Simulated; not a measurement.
**The 1T-SrClI monolayer under a gate**

How does the 1T-SrClI monolayer take up charge from its gate?

Main program and level: unnamed code; plane-wave DFT, PBE-D3(BJ), built-in PAW, in the first sound run; inputs show where later runs differ.

## Step 1: The starting structure

The cell holds 3 atoms: 1 I, 1 Sr and 1 Cl. Cell: a = 4.265 Å, b = 4.265 Å, c = 38.357 Å, α = 90.0°, β = 90.0°, γ = 120.0°. Vacuum lies along c.

## Step 2: Relaxing the slab

The starting cell is a guess, so the in-plane lattice and the atoms are relaxed first, with the slab cut off from its images along the normal.

input.yaml reads:

```yaml
crystal:
  lattice:
    - [4.265215, 0.0, 0.0]
    - [-2.1326075, 3.6937845426, 0.0]
    - [0.0, 0.0, 38.3574781017]
  atoms:
    - { symbol: I, position: [0.6666666667, 0.3333333333, 0.4523237934] }
    - { symbol: Sr, position: [0.0, 0.0, 0.5081164853] }
    - { symbol: Cl, position: [0.3333333333, 0.6666666667, 0.5476762066] }
  periodic: [true, true, false]
kpoints:
  mp_grid: { grid: [12, 12, 1] }
hamiltonian:
  xc: pbe
  dispersion: d3bj
scf:
  occupations: { method: fermi_dirac, width: 0.05 }
  convergence: { dr2_threshold: 1.0e-09 }
relax:
  f_tol: 0.004
  max_steps: 90
  cell: {}
output:
  write_potential: true
  write_density: true
  volumetric_format: npy
```

On the command line:

```bash
> dft run input.yaml --threads 4 --pin off --max-ram 6144MiB --backend cpu --events-out ev --progress --plain --runs-dir out
```

Numbers of over 12 decimals in the logs are rounded to 6 here.

The program printed:

```text
Warning: relax.cell: scf.convergence.dr2_threshold = 1e-9 eV is looser than the 1.60834876182e-10 eV advised for a relaxation that steers and ends on the stress (1e-10 eV for each atom of the cell: 3, times the square of relax.cell.stress_2d_tol = 0.05 N/m over 13.7 Å (the atoms' height at the walk's start and 5 Å past either face), 3.661e-2 GPa, over a crystal's default 0.05). What an SCF threshold leaves in a stress goes as its square root, and in the free energy as the threshold itself, and one threshold admits the most on a small cell: [figures from the program's tests cut] Set scf.convergence.dr2_threshold to 1.60834876182e-10 eV or tighter. [rest of the remark cut]
Engine: dft, aarch64-unknown-linux-gnu
Pseudopotentials: kind: paw
Pseudopotential: I, paw, valence charge 17, recommended cutoff 420 eV (normal), I.paw
Pseudopotential: Sr, paw, valence charge 10, recommended cutoff 420 eV (normal), Sr.paw
Pseudopotential: Cl, paw, valence charge 7, recommended cutoff 420 eV (normal), Cl.paw
Functional definition: PBE
  parameter kappa = 0.804
  parameter beta = 0.066725
  exchange = pbe_x(kappa = kappa, mu = beta*pi^2/3)
  correlation = pbe_c(beta = beta)
Crystal: 3 atoms, lattice volume = 604.314 Å³
Basis set: ecut = 420 eV, 11751 PW (Γ), exchange–correlation on 60×60×540 points (8 copies of the dense FFT grid, shifted against one another)
Bands: 21, of which v1, the nominal top of the filled ones, is band 17 counted from 1 (16 counted from 0)
Symmetry: 6 space group operations
Space group: P3m1 (ITA 156), of the structure as read, at distance tolerance 8.5e-5 Å
k-points: 19 of 144 (time reversal used)
Non-local potential: I, projectors of the file, l = 0: 2, l = 1: 2, l = 2: 2, l = 3: 2
Non-local potential: Sr, projectors of the file, l = 0: 3, l = 1: 2, l = 2: 2
Non-local potential: Cl, projectors of the file, l = 0: 2, l = 1: 2, l = 2: 2
PAW form: soft (Blöchl's): semilocal exchange-correlation on the pseudo side does not see the compensation charge
PAW one-centre angular grid: I, 590 points (default); XC on 64 Gauss nodes
PAW one-centre angular grid: Sr, 110 points (default); XC on 64 Gauss nodes
PAW one-centre angular grid: Cl, 110 points (default); XC on 64 Gauss nodes
Initial density: superposition of atomic densities (neutral atoms: chi_scale 0, normalization atom), corrected by the library's trained network
Initial wavefunctions: pseudopotential atomic-orbital guess
Functional: x = pbe(κ = 0.804, μ = 0.219515), c = pbe(β = 0.066725)
SCF iter   1: F=—  HF=-12143.203489 eV  |F-HF|=—  |Δ(HF+E_count)|=         —  Δρ=3.60e-4  dr2=3.11e-3  ethr=1.77e-3  ⟨swp⟩=22.4  Hψ=4585  notcnv=0
preconditioner: auto → Resta (q_TF=auto, 1.689 Å⁻¹)  ε∞=1.4  [insulator: Δε(μ)=3.550 eV  Ē_g=8.438 eV  σ=0.050 eV  W_gap=1.00  n_scr=20 (ndim 8)  ℏωp=5.7 eV  f_vac=0.805  D(μ)=0.00/eV (n_scr^D=0)  ε∞_Penn≈1.4  vacuum switching on, ρ_ref=5.2e-3 e/Å³]
SCF iter   2: F=—  HF=-12143.205930 eV  |F-HF|=—  |Δ(HF+E_count)|=   2.44e-3  Δρ=2.45e-4  dr2=1.57e-3  ethr=9.16e-6  ⟨swp⟩=4.4  Hψ=1314  notcnv=0
SCF iter   3: F=—  HF=-12143.205833 eV  |F-HF|=—  |Δ(HF+E_count)|=   9.72e-5  Δρ=1.16e-4  dr2=1.42e-4  ethr=4.62e-6  ⟨swp⟩=2.4  Hψ=544  notcnv=0
SCF iter   4: F=—  HF=-12143.206116 eV  |F-HF|=—  |Δ(HF+E_count)|=   2.83e-4  Δρ=3.76e-5  dr2=1.54e-5  ethr=4.18e-7  ⟨swp⟩=3.2  Hψ=698  notcnv=0
SCF iter   5: F=—  HF=-12143.206133 eV  |F-HF|=—  |Δ(HF+E_count)|=   1.73e-5  Δρ=1.25e-5  dr2=1.18e-6  ethr=4.53e-8  ⟨swp⟩=3.5  Hψ=761  notcnv=0
SCF iter   6: F=—  HF=-12143.205937 eV  |F-HF|=—  |Δ(HF+E_count)|=   1.97e-4  Δρ=4.17e-6  dr2=1.77e-7  ethr=3.48e-9  ⟨swp⟩=3.2  Hψ=806  notcnv=0
SCF iter   7: F=—  HF=-12143.205937 eV  |F-HF|=—  |Δ(HF+E_count)|=   1.54e-7  Δρ=1.46e-6  dr2=1.17e-8  ethr=5.20e-10  ⟨swp⟩=3.3  Hψ=784  notcnv=0
SCF iter   8: F=-12143.205937 eV  HF=-12143.205937 eV  |F-HF|=3.78e-9  |Δ(HF+E_count)|=   1.12e-7  Δρ=3.15e-7  dr2=7.86e-10  ethr=2.94e-12  ⟨swp⟩=11.4  Hψ=3722  notcnv=0
SCF 1 converged in 8 iterations: F = -12143.205937 eV  dr2 = 7.86e-10
  greatest PAW one-centre occupation: 0.999 electrons in one spin orbital (limit 2), on the I atom at site 0 (counted from 0), in its partial waves of l = 2
relax step   1: F+E_penalty+E_count = -12143.20593700 eV  Δ(F+E_penalty+E_count) = +0.000e0 eV  max|allowed force component| = 3.212e-1 eV/Å  Δτ_max = 0.0000 Å  P = +1.317 N/m  Ω = 604.314 Å³  fix = [c, alpha, beta]  reactions: c +0.000 N/m  (8 SCF iters, accepted)
Crystal: 3 atoms, lattice volume = 631.870 Å³
Basis set: ecut = 420 eV, 12471 PW (Γ), exchange–correlation on 60×60×540 points (8 copies of the dense FFT grid, shifted against one another)
Initial density: handed on by an earlier stage of this run
Initial wavefunctions: those handed on with the density
iter 1 solved again at ethr=1.21e-4 eV; its pass at ethr=3.10e-3 eV (dr2=4.12e-2 eV) is discarded
SCF iter   1: F=—  HF=-12143.292982 eV  |F-HF|=—  |Δ(HF+E_count)|=         —  Δρ=1.77e-3  dr2=4.06e-2  ethr=1.21e-4  ⟨swp⟩=2.6  Hψ=3803  notcnv=0
preconditioner: auto → Resta (q_TF=auto, 1.676 Å⁻¹)  ε∞=1.4  [insulator: Δε(μ)=3.946 eV  Ē_g=8.489 eV  σ=0.050 eV  W_gap=1.00  n_scr=38 (ndim 8)  ℏωp=5.5 eV  f_vac=0.812  D(μ)=0.00/eV (n_scr^D=0)  ε∞_Penn≈1.4  vacuum switching on, ρ_ref=5.2e-3 e/Å³]
SCF iter   2: F=—  HF=-12143.284888 eV  |F-HF|=—  |Δ(HF+E_count)|=   8.09e-3  Δρ=8.03e-4  dr2=6.33e-3  ethr=1.19e-4  ⟨swp⟩=4.8  Hψ=868  notcnv=0
SCF iter   3: F=—  HF=-12143.284077 eV  |F-HF|=—  |Δ(HF+E_count)|=   8.11e-4  Δρ=4.27e-4  dr2=1.34e-3  ethr=1.86e-5  ⟨swp⟩=3.4  Hψ=793  notcnv=0
SCF iter   4: F=—  HF=-12143.284045 eV  |F-HF|=—  |Δ(HF+E_count)|=   3.24e-5  Δρ=2.00e-4  dr2=4.52e-4  ethr=3.95e-6  ⟨swp⟩=2.9  Hψ=658  notcnv=0
SCF iter   5: F=—  HF=-12143.283992 eV  |F-HF|=—  |Δ(HF+E_count)|=   5.33e-5  Δρ=5.45e-5  dr2=2.34e-5  ethr=1.33e-6  ⟨swp⟩=2.4  Hψ=498  notcnv=0
SCF iter   6: F=—  HF=-12143.283991 eV  |F-HF|=—  |Δ(HF+E_count)|=   3.33e-7  Δρ=1.49e-5  dr2=1.11e-6  ethr=6.89e-8  ⟨swp⟩=3.4  Hψ=807  notcnv=0
SCF iter   7: F=—  HF=-12143.283797 eV  |F-HF|=—  |Δ(HF+E_count)|=   1.94e-4  Δρ=3.63e-6  dr2=4.95e-8  ethr=3.27e-9  ⟨swp⟩=2.4  Hψ=687  notcnv=0
SCF iter   8: F=—  HF=-12143.283797 eV  |F-HF|=—  |Δ(HF+E_count)|=   7.23e-8  Δρ=8.42e-7  dr2=2.74e-9  ethr=1.45e-10  ⟨swp⟩=2.7  Hψ=793  notcnv=0
SCF iter   9: F=-12143.283797 eV  HF=-12143.283797 eV  |F-HF|=5.04e-10  |Δ(HF+E_count)|=   4.75e-9  Δρ=2.11e-7  dr2=2.48e-10  ethr=2.94e-12  ⟨swp⟩=12.2  Hψ=3143  notcnv=0
SCF 2 converged in 9 iterations: F = -12143.283797 eV  dr2 = 2.48e-10
[...]
SCF iter   8: F=-12143.317511 eV  HF=-12143.317511 eV  |F-HF|=1.94e-9  |Δ(HF+E_count)|=  4.26e-10  Δρ=3.19e-7  dr2=7.07e-10  ethr=2.94e-12  ⟨swp⟩=11.8  Hψ=3727  notcnv=0
SCF 3 converged in 8 iterations: F = -12143.317511 eV  dr2 = 7.07e-10
relax step   3: F+E_penalty+E_count = -12143.31751066 eV  Δ(F+E_penalty+E_count) = -3.371e-2 eV  max|allowed force component| = 1.393e-1 eV/Å  Δτ_max = 0.0553 Å  P = +0.660 N/m  Ω = 659.812 Å³  energy of the carried Pulay correction = -4.227e-4 eV  fix = [c, alpha, beta]  reactions: c +0.000 N/m  (8 SCF iters, accepted)
[...]
relax step   4: F+E_penalty+E_count = -12143.32889694 eV  Δ(F+E_penalty+E_count) = -1.139e-2 eV  max|allowed force component| = 4.555e-2 eV/Å  Δτ_max = 0.0336 Å  P = +0.129 N/m  Ω = 682.532 Å³  energy of the carried Pulay correction = -5.853e-4 eV  fix = [c, alpha, beta]  reactions: c +0.000 N/m  (8 SCF iters, accepted)
[...]
relax step   5: F+E_penalty+E_count = -12143.32925111 eV  Δ(F+E_penalty+E_count) = -3.542e-4 eV  max|allowed force component| = 4.668e-2 eV/Å  Δτ_max = 0.0115 Å  P = -0.020 N/m  Ω = 685.389 Å³  energy of the carried Pulay correction = -6.053e-4 eV  fix = [c, alpha, beta]  reactions: c -0.000 N/m  (7 SCF iters, accepted)
[...]
relax step   6: F+E_penalty+E_count = -12143.32944687 eV  Δ(F+E_penalty+E_count) = -1.958e-4 eV  max|allowed force component| = 6.467e-3 eV/Å  Δτ_max = 0.0059 Å  P = -0.003 N/m  Ω = 684.873 Å³  energy of the carried Pulay correction = -6.017e-4 eV  fix = [c, alpha, beta]  reactions: c -0.000 N/m  (7 SCF iters, accepted)
[...]
relax step   7: F+E_penalty+E_count = -12143.32945079 eV  Δ(F+E_penalty+E_count) = -3.918e-6 eV  max|allowed force component| = 1.415e-4 eV/Å  Δτ_max = 0.0007 Å  P = -0.000 N/m  Ω = 684.864 Å³  energy of the carried Pulay correction = -6.016e-4 eV  fix = [c, alpha, beta]  reactions: c -0.000 N/m  (5 SCF iters, accepted)
Basis set: ecut = 420 eV, 13443 PW (Γ), exchange–correlation on 64×64×540 points (8 copies of the dense FFT grid, shifted against one another)
Initial wavefunctions: pseudopotential atomic-orbital guess (no wavefunctions were taken with the density)
iter 1 solved again at ethr=1.30e-5 eV; its pass at ethr=3.10e-3 eV (dr2=4.43e-3 eV) is discarded
SCF iter   1: F=—  HF=-12143.302267 eV  |F-HF|=—  |Δ(HF+E_count)|=         —  Δρ=3.73e-4  dr2=4.08e-5  ethr=1.30e-5  ⟨swp⟩=3.8  Hψ=5591  notcnv=0
eigensolver tolerance schedule: the retry pair's looser diagonalisation over-reported the residual by 107.65 of it (diagonalisation noise at 0.83 of the residual, at the tolerance the schedule requests for it); recorded, not acted on — ethr = c·dr2/N_el stays at c = 1.0e-1
preconditioner: auto → Resta (q_TF=auto, 1.654 Å⁻¹)  ε∞=1.4  [insulator: Δε(μ)=4.376 eV  Ē_g=8.413 eV  σ=0.050 eV  W_gap=1.00  n_scr=50 (ndim 8)  ℏωp=5.3 eV  f_vac=0.815  D(μ)=0.00/eV (n_scr^D=0)  ε∞_Penn≈1.4  vacuum switching on, ρ_ref=5.1e-3 e/Å³]
SCF iter   2: F=—  HF=-12143.320428 eV  |F-HF|=—  |Δ(HF+E_count)|=   1.82e-2  Δρ=1.87e-4  dr2=1.59e-5  ethr=1.20e-7  ⟨swp⟩=4.5  Hψ=1045  notcnv=0
SCF iter   3: F=—  HF=-12143.326627 eV  |F-HF|=—  |Δ(HF+E_count)|=   6.20e-3  Δρ=1.00e-4  dr2=3.49e-6  ethr=4.69e-8  ⟨swp⟩=3.1  Hψ=651  notcnv=0
SCF iter   4: F=—  HF=-12143.329413 eV  |F-HF|=—  |Δ(HF+E_count)|=   2.79e-3  Δρ=4.07e-5  dr2=1.04e-6  ethr=1.03e-8  ⟨swp⟩=3.7  Hψ=797  notcnv=0
SCF iter   5: F=—  HF=-12143.330116 eV  |F-HF|=—  |Δ(HF+E_count)|=   7.02e-4  Δρ=5.03e-6  dr2=1.63e-7  ethr=3.05e-9  ⟨swp⟩=2.8  Hψ=656  notcnv=0
SCF iter   6: F=—  HF=-12143.330133 eV  |F-HF|=—  |Δ(HF+E_count)|=   1.68e-5  Δρ=8.33e-7  dr2=4.61e-9  ethr=4.80e-10  ⟨swp⟩=3.1  Hψ=660  notcnv=0
SCF iter   7: F=-12143.330133 eV  HF=-12143.330133 eV  |F-HF|=8.24e-8  |Δ(HF+E_count)|=   7.49e-7  Δρ=2.43e-7  dr2=3.23e-10  ethr=2.94e-12  ⟨swp⟩=20.1  Hψ=3979  notcnv=0
SCF 8 converged in 7 iterations: F = -12143.330133 eV  dr2 = 3.23e-10
relax step   8: F+E_penalty+E_count = -12143.33013342 eV  Δ(F+E_penalty+E_count) = -6.826e-4 eV  max|allowed force component| = 1.564e-4 eV/Å  Δτ_max = 0.0000 Å  P = +0.005 N/m  Ω = 684.864 Å³  fix = [c, alpha, beta]  reactions: c +0.000 N/m  stress off target by 4.54e-3 N/m on what of the cell is left free  SCF on the basis re-selected at this cell (its energy is not comparable with the rows above)  (7 SCF iters)
basis re-selected at this cell: Δ(F+E_penalty+E_count) = -6.826e-4 eV, ΔP = +0.005 N/m vs the last step (what re-selecting the basis moved, of the pressure what is left beyond the Pulay correction that the steps carried, after the strain that the cell walked since its last selection, with what the two solves' SCF thresholds leave and, on support functions, any second-order correction that the steps lacked; it is no measure of the basis error at this ecutwfc). The dense FFT grid was sized anew with the basis: this SCF ran on 32×32×270 points, the steps before it on 30×30×270, so part of this shift can come from that change (see relax.cell in the input reference). [rest of the remark cut]
WARN: The output density's exchange-correlation potential varies sharply where the density is thin. Do not read a vacuum level from v_tot or v_xc, or from such a field of the output density. On a cell that repeats whose density bears no net charge and no dipole along the vacuum's axis use v_es (v_loc + v_h of the components); under efield.dipole_correction with no amplitude use v_es + v_field, which holds any externa [...]
SCF converged after 7 iterations
Free energy (F): -12143.330133 eV
Harris-Foulkes:  -12143.330133 eV  (|F-HF|=8.24e-8)
Internal energy: -12143.330133 eV  (E = F + TS)
E sigma→0 (E₀):  -12143.330133 eV
Fermi energy:    -4.392369 eV
--- Per-component energies (eV) ---
  E_band       = -881.471499
  E_kinetic    = 595.050331
  E_local      = -49697.965236  (includes V_loc(G=0)·N_el)
  E_nonlocal   = 140.143678
  E_hartree    = 24474.906998
  E_xc         = -408.993573
  E_vxc        = -413.205049  (∫ρ·V_xc dr)
  E_paw        = -8170.908457  (= ΣΔE_a)
  E_vpaw       = -455.310446  (= ΣTr[D̂ρ^β])
  E_aug_tail   = 0.000077  (compensation charges beyond the density's cutoff)
  E_ewald      = 20924.913220
  E_disp       = -0.477170  (pairwise vdW)
  E_smearing   = -0.000000  (= −TS)
  E_closure    = 0.000000  (closes the sum)
  Σ components = -12143.330133   (vs F -12143.330133, Δ=0.00e0)
--- Forces (eV/Å), atoms counted from 1 ---
  atom   1  I     -0.00000000    -0.00000000     0.00015548
  atom   2  Sr     0.00000000     0.00000000    -0.00001669
  atom   3  Cl     0.00000000     0.00000000    -0.00014142
  max |Σ_I F_I| component: 2.64e-6 eV/Å
--- 2D stress c σ (N/m, compression-positive) ---
        0.004536       0.000000      -0.000000
        0.000000       0.004536      -0.000000
       -0.000000      -0.000000       0.000000
  P = ½ c Tr σ = 0.0045 N/m
--- Band table (eV; the first three rows and the last of 19) ---
  k-point 0: bands = [... 13 lower, -8.8453, -7.2984, -6.5966, -6.5966, -2.2026 (-2.2026°), -1.2814, -1.2814, -1.1783]
  k-point 1: bands = [... 13 lower, -8.8404, -7.2781, -6.7213, -6.6252, -2.0729 (-2.0729°), -1.4274 (-1.4274°), -1.1991, -1.0146]
  k-point 2: bands = [... 13 lower, -8.8277, -7.2620, -6.9948, -6.6995, -1.8449 (-1.8449°), -1.5297 (-1.5297°), -0.9723, -0.8420]
  k-point 18: bands = [... 13 lower, -8.6352, -7.6156, -7.5042, -7.2197, -1.3163, -1.0281, -0.6293, 0.2243]
  ° read free of the cell's end (the report's vacuum.weakly_bound_levels)
--- Relaxed structure (7 steps of the walk, 7 accepted, 1 SCFs on fresh bases) ---
  F+E_penalty+E_count = -12143.33013342 eV   max|allowed force component| = 1.564e-4 eV/Å   (the final SCF, on the basis selected at the relaxed cell)
  cell:  # Å, volume = 684.8644 Å³
    - [4.540587, 0.0, 0]
    - [-2.270293, 3.932263, 0]
    - [0, 0, 38.3574781017]
  atoms:
    - { symbol: I, position: [0.666667, 0.333333, 0.457621] }
    - { symbol: Sr, position: [0, 0, 0.508106] }
    - { symbol: Cl, position: [0.333333, 0.666667, 0.542389] }
```

The job ended after 45 s (4 threads of Arm Neoverse V2, shared host; peak memory 1.1 GiB; 2.9 min of CPU time).

Step by step:

| step | energy less that of the first step (eV) | largest force component (eV/Å) | volume (Å³) |
| --- | --- | --- | --- |
| 1 | 0.0000 | 0.3212 | 604.31 |
| 2 | -0.0779 | 0.0828 | 631.87 |
| 3 | -0.1116 | 0.1393 | 659.81 |
| 4 | -0.1230 | 0.0456 | 682.53 |
| 5 | -0.1233 | 0.0467 | 685.39 |
| 6 | -0.1235 | 0.0065 | 684.87 |
| 7 | -0.1235 | 0.0001 | 684.86 |
| 8* | -0.1242 | 0.0002 | 684.86 |

Relaxation steps marked * repeat the geometry before them on a plane-wave basis chosen anew for their cell, so energy and pressure can jump there.

Forces are held to the 6 operations that the run works with; a distortion that breaks them can't arise in this run.

| cell as run | before | after | change |
| --- | --- | --- | --- |
| a (Å) | 4.265 | 4.541 | +6.5 % |
| b (Å) | 4.265 | 4.541 | +6.5 % |

The atoms that moved most (Å, along periodic axes as changes of fractional coordinates times the final cell, across vacuum about the mean position):

| atom | dx | dy | dz | length |
| --- | --- | --- | --- | --- |
| I1 | 0.000 | 0.000 | 0.203 | 0.203 |
| Cl3 | 0.000 | 0.000 | -0.203 | 0.203 |

The relaxed structure:

```xyz
3
Lattice="4.5406 0.0000 0.0000 -2.2703 3.9323 0.0000 0.0000 0.0000 38.3575" Properties=species:S:1:pos:R:3
I     2.2703    1.3108   17.5532
Sr    0.0000    0.0000   19.4897
Cl    0.0000    2.6215   20.8047
```

This step gave:

```yaml
gap_on_the_k_mesh: 4.394 eV
```

The lattice constant a goes from 4.265 to 4.541 Å.

(Part 1 of 3 ends here.)

[Logs are printed without paths, hosts, clocks, repeated set-up lines and the standing remarks that a program may print on its own settings, such as how far it seeks lower states.]

[Hosts, paths, dates, database ids (printed as entryN), source tags and the programs' standing remarks are cut or masked in the printed files.]

[Maps of the electrostatic potential energy from the program leave out the sawtooth potential of an applied field or a dipole correction, so their vacuum need not be flat; planar profiles and work functions include it.]
